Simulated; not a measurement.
# Calculated records

```json
{"subject": "BaNiAu in the AlB2 type: phonon-mediated transition temperature", "lattice_ang": [[4.4345, -0.0, 0.0], [-2.2173, 3.8404, 0.0], [0.0, 0.0, 4.5784]], "atoms": [["Ba", 1.0, 1.0, 0.0], ["Au", 0.3333, 0.6667, 0.5], ["Ni", 0.6667, 0.3333, 0.5]], "method": "DFT PBE, scalar-relativistic, plane waves, PAW", "program": "unnamed code", "settings_of_one_run": "cutoff 420 eV, 6×6×6 k-mesh, Methfessel-Paxton occupations, smearing width 0.2 eV, 12×12×12 scattering mesh, 3×3×2 q-mesh", "cost": "8 runs, 24 min in all on 4 threads of Arm Neoverse V2, shared host (the runs of this entry)", "notes": "The structure was built from a prototype and need not be the compound’s stable phase. This run has no spin polarisation, although Ni can carry a moment. The program’s warnings: eigensolver not converged. The resistivity is not converged: the component that moves most changes by 23 % between the two finest meshes at 300 K. No spin–orbit coupling, which matters for Au. The structure is a hand-built model. By the run’s own test λ is not converged in the fine mesh: it moves by 7 % between the two finest, and by up to 18 % in the other runs. The run’s transport test calls it not converged in the mesh; ρ(300 K) moves by 23 % in the component that moves most. These meshes are coarse. The compound is a prototype filled by a generator; whether it can be made, and whether it orders so, was not tested. μ* is a typed number, phonons are harmonic, and spin fluctuations are left out; with λ this near or under μ*(1 + 0.62 λ), the formulas give Tc only to its order of magnitude, or none.", "results": {"meshes": "q 3×3×2, k 6×6×6, scattering 12×12×12", "coupling_constant_lambda": "0.139", "log_mean_phonon_energy_omega_log": "10.8 meV"}}
```

[Logs are printed without paths, hosts, clocks, repeated set-up lines and the standing remarks that a program may print on its own settings, such as how far it seeks lower states.]

[Hosts, paths, dates, database ids (printed as entryN), source tags and the programs' standing remarks are cut or masked in the printed files.]
